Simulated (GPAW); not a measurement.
Records of electronic-structure calculations.

```
! title: Near-edge structure at the S K edge of zinc-blende (ZnS)₁₋ₓ(CdS)ₓ at x = 0.125
! method: X-ray absorption from dipole matrix elements to empty bands, plane-wave PAW PBE (and 2 further levels or steps)
! program: GPAW 26.7.0
! settings of one run: absorber element S, edge K, core hole XCH, cutoff 400 eV, 3×3×3 k-mesh, smearing width 0.04 eV, charge keyword -1 e, hole distance 7.723 Å, k mesh spectrum 4×4×4, empty bands 167, core width tabulated 0.59 eV
! cost: 6 runs, 22 min in all on 4 MPI ranks of Intel Xeon at 2.70GHz, shared host (the runs of this entry)
! absorber and edge: S K, atom 2 of the ground-state input (counted from 1)
! surroundings: 3 Zn at 2.33 Å and 1 Cd at 2.48 Å (distorted tetrahedral)
! highest intensity below 16 eV: 2.7 eV above the zero, height 1.93
! photon energy of the zero, with the added terms: 2467.5 eV (raw 2484.4 eV; uncertain by a few eV)
CELL_PARAMETERS angstrom
0.00000 5.46125 5.46125
5.46125 0.00000 5.46125
5.46125 5.46125 0.00000
ATOMIC_POSITIONS crystal
Zn 0.99975 0.99898 0.99959
S 0.10581 0.13047 0.13166
Zn 0.00133 0.99883 0.50119
S 0.12477 0.12531 0.62523
Zn 0.00043 0.49982 0.99892
S 0.12463 0.62496 0.12403
Zn 0.99888 0.50094 0.49929
S 0.12480 0.62493 0.62486
Cd 0.49944 0.00095 0.99959
S 0.63035 0.13254 0.13094
Zn 0.49912 0.00087 0.50049
S 0.63186 0.13209 0.60599
Zn 0.49889 0.50217 0.99896
S 0.63090 0.60720 0.13107
Zn 0.49874 0.50159 0.50056
S 0.62364 0.62664 0.62484
```

[Logs are printed without paths, hosts, clocks, repeated set-up lines and the standing remarks that a program may print on its own settings, such as how far it seeks lower states.]

[Hosts, paths, dates, database ids (printed as entryN), source tags and the programs' standing remarks are cut or masked in the printed files.]

[Lists of maxima count a maximum above −3 eV only where it reaches 4 % of the highest in the window and stands out from its surroundings by 2 % of it (1.5 % where it reaches 55 %); shoulders and weaker maxima are passed over, and of the rest the first, up to two pre-edge ones and the few strongest are named.]
